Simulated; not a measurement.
# Simulated STM of Hf2NOS MXene, 3 layers, AB, part 2 of 2

Wanted: filled- and empty-state images of Hf2NOS MXene, 3 layers, AB.

Plane-wave DFT, PBE-D3(BJ), built-in PAW (the session's first sound run).

So far. Step 2 (Relaxation): The lattice constant a goes from 3.217 to 3.290 Å.

**3. Images and spectra (continued)**

Band density in the ca plane at fractional y = 0.333, with atoms of Hf and O and S within 0.2 Å of it.

Values in Å⁻³, 5 rows by 16 columns, each cell a mean:
```
0.01 0.10 0.07 0.02 0.02 0.02 0.02 0.00 0.00 0.02 0.05 0.05 0.03 0.01 0.02 0.01
0.02 0.06 0.03 0.02 0.03 0.03 0.03 0.01 0.00 0.01 0.05 0.06 0.05 0.01 0.09 0.06
0.02 0.11 0.07 0.02 0.02 0.02 0.02 0.00 0.00 0.03 0.05 0.05 0.03 0.01 0.02 0.01
0.00 0.03 0.04 0.03 0.02 0.01 0.01 0.00 0.01 0.06 0.04 0.02 0.02 0.01 0.01 0.00
0.00 0.02 0.04 0.03 0.01 0.01 0.00 0.00 0.01 0.06 0.04 0.02 0.02 0.01 0.01 0.00
```
Columns run along c (16.0 Å, from fractional 0.40 to 0.82 of the cell), rows up along a (3.3 Å). Atoms in or near the plane, at fractional coordinates: S at (0.44, 0.67), Hf at (0.55, 0.67), Hf at (0.69, 0.67), O at (0.78, 0.67).

Band density in the ca plane at fractional y = 0.333, with atoms of Hf and O and S within 0.2 Å of it.

Ten steps, logarithmic in the rise over the least value, from '0' (0.00 Å⁻³) to '9' (0.19 Å⁻³), each cell a mean:
```
65555555432124578887777655542344321000000000
65666566543112456787888765533677631000000000
66666565653111346778888876425999842000000000
66666566653112356787888766424899742000000000
65555555542123567887787665532555421000000000
55555544332224688987766555544333210000000000
54555433222235789987655555455532100000000000
54555433222235799987655555445542100000000000
55555443322235789987665555554432110000000000
```
Columns run along c (16.0 Å, from fractional 0.49 to 0.91 of the cell), rows up along a (3.3 Å). Atoms in or near the plane, at fractional coordinates: Hf at (0.55, 0.67), Hf at (0.69, 0.67), O at (0.78, 0.67).

By hand: a state at energy E under a flat barrier decays with κ = 0.512 √(barrier in eV) Å⁻¹. For the window at +1.2 V the mean barrier is 4.43 − (+0.60) = 3.83 eV, so κ = 1.00 Å⁻¹ for states at the zone centre; the fit gives 1.16 Å⁻¹. It is larger, as for states with momentum along the surface, which decay faster.

Over the biases and setpoints the corrugation runs from 0.11 to 0.20 Å.

**4. A changed input**

A run with a changed input: it repeats the earlier run that gave the images with kpoints.mp_grid.grid from [24, 24, 1] to [6, 6, 1]; its output block differs too.

input.yaml

```yaml
crystal:
  lattice:
    - [3.2903668793, 0.0, 0.0]
    - [-1.6451834396, 2.8495413052, 0.0]
    - [0.0, 0.0, 38.3545035571]
  atoms:
    - { symbol: S, position: [0.3333333333, 0.6666666667, 0.2216167389] }
    - { symbol: Hf, position: [0.6666666667, 0.3333333333, 0.263018965] }
    - { symbol: "N", position: [0.0, 0.0, 0.2981796164] }
    - { symbol: Hf, position: [0.3333333333, 0.6666666667, 0.3316710209] }
    - { symbol: O, position: [0.6666666667, 0.3333333333, 0.3558829347] }
    - { symbol: S, position: [0.6666666667, 0.3333333333, 0.4389426069] }
    - { symbol: Hf, position: [0.0, 0.0, 0.4803543474] }
    - { symbol: "N", position: [0.3333333333, 0.6666666667, 0.515415824] }
    - { symbol: Hf, position: [0.6666666667, 0.3333333333, 0.5490019087] }
    - { symbol: O, position: [0.0, 0.0, 0.5728471045] }
    - { symbol: S, position: [0.3333333333, 0.6666666667, 0.6437634802] }
    - { symbol: Hf, position: [0.6666666667, 0.3333333333, 0.6852227457] }
    - { symbol: "N", position: [0.0, 0.0, 0.7202249314] }
    - { symbol: Hf, position: [0.3333333333, 0.6666666667, 0.7535564475] }
    - { symbol: O, position: [0.6666666667, 0.3333333333, 0.7783832611] }
kpoints:
  mp_grid: { grid: [6, 6, 1] }
hamiltonian:
  xc: pbe
  dispersion: d3bj
scf:
  occupations: { method: fermi_dirac, width: 0.05 }
  convergence: { dr2_threshold: 1.0e-09 }
  n_extra_bands: 24
efield:
  axis: 3
  dipole_correction: true
  ramp_position: 0.97
  ramp_width: 0.06
output:
  band_densities: [{ e_range: [-2.0, 0] }, { e_range: [0, 2.0] }]
  write_potential: true
  write_density: true
  volumetric_format: npy
```

Launch:

```bash
> dft run input.yaml --threads 4 --pin off --max-ram 12288MiB --backend cpu --events-out ev --progress --plain --runs-dir out
```

Elapsed: 17 s, on 4 threads of Intel Xeon Platinum 8259CL at 2.50GHz (Skylake/Cascade Lake), shared host; peak memory 1.3 GiB.

```tsv
quantity	this run	earlier run	difference
work function, upper face (eV)	4.416	4.431	-0.014
work function, lower face (eV)	5.335	5.411	-0.076
dipole along the normal (e·Å)	0.04759	0.05078	-0.0032
decay constant at -2 V (Å⁻¹)	1.270	1.314	-0.045
corrugation at -2 V, setpoint from 3.5 Å (Å)	0.1531	0.1760	-0.023
decay constant at +2 V (Å⁻¹)	0.9558	0.9151	0.041
corrugation at +2 V, setpoint from 3.5 Å (Å)	0.1982	0.1489	0.049
```

What moves beyond 0.01 in its unit (for the dipole 0.5 % and 5e-5 e·Å, for corrugations under 0.1 Å a tenth of their size): dipole along the normal (-0.00319 e·Å), work function, lower face (-0.076 eV), corrugation at +2 V, setpoint from 3.5 Å (+0.0493 Å), decay constant at -2 V (-0.0449 Å⁻¹) and decay constant at +2 V (+0.0407 Å⁻¹), among others.

The change shows in the results, which are not taken further.

**5. The same run with other settings**

Another changed input: it repeats the earlier run that gave the images with scf.n_extra_bands from 24 to 16 and total_charge to -1; its output block differs too.

input.yaml: that of step 4 with these lines changed.

```diff
@@ -22,3 +22,3 @@
 kpoints:
-  mp_grid: { grid: [6, 6, 1] }
+  mp_grid: { grid: [24, 24, 1] }
 hamiltonian:
@@ -29,3 +29,3 @@
   convergence: { dr2_threshold: 1.0e-09 }
-  n_extra_bands: 24
+  n_extra_bands: 16
 efield:
@@ -40 +40,2 @@
   volumetric_format: npy
+total_charge: -1
```

Run time: 0.03 s. Hardware: 4 threads; peak memory 0.044 GiB.

The program refused the input before any cycle.

The program's message: “Error: efield: with total_charge ≠ 0 without external_charges — the saw-weighted dipole of a charged cell depends on the ramp position (the isolated-slab reference a dipole correction restores does no …”

**6. Results**

- work function: 4.43 eV
- filled states, sample bias -1.2 V, setpoint the mean density at 3.5 Å: corrugation 0.20 Å, highest over O
- filled states, sample bias -2 V, setpoint the mean density at 3.5 Å: corrugation 0.18 Å, highest over O
- filled states, sample bias -2.8 V, setpoint the mean density at 3.5 Å: corrugation 0.17 Å, highest over O
- empty states, sample bias +1.2 V, setpoint the mean density at 3.5 Å: corrugation 0.15 Å, highest over Hf
- empty states, sample bias +2 V, setpoint the mean density at 3.5 Å: corrugation 0.15 Å, highest over Hf
- empty states, sample bias +2.8 V, setpoint the mean density at 3.5 Å: corrugation 0.11 Å, highest over Hf

The bright spots lie over O in the filled states and over Hf in the empty states, with corrugations from 0.11 to 0.20 Å. Filled states show O and empty states show Hf: the contrast follows the local density of states, not the height of the atoms alone. Between 3 and 5 Å the density falls as exp(−2κz) with κ from 0.77 to 1.33 Å⁻¹, so the current drops by a factor of 4.7 to 14 per ångström. The Tersoff-Hamann model takes an s-wave tip and leaves out forces between tip and sample. The first relaxation ran with spin and lost its moment, and the later runs have none; other magnetic states were not tried. Spin-orbit coupling is left out, which matters for the bands of elements this heavy. The MXene's terminations sit over the metal atoms of its far layer; the site over carbon or nitrogen, which some compounds prefer, was not run.

[Logs are printed without paths, hosts, clocks, repeated set-up lines and the standing remarks that a program may print on its own settings, such as how far it seeks lower states.]

[Hosts, paths, dates, database ids (printed as entryN), source tags and the programs' standing remarks are cut or masked in the printed files.]
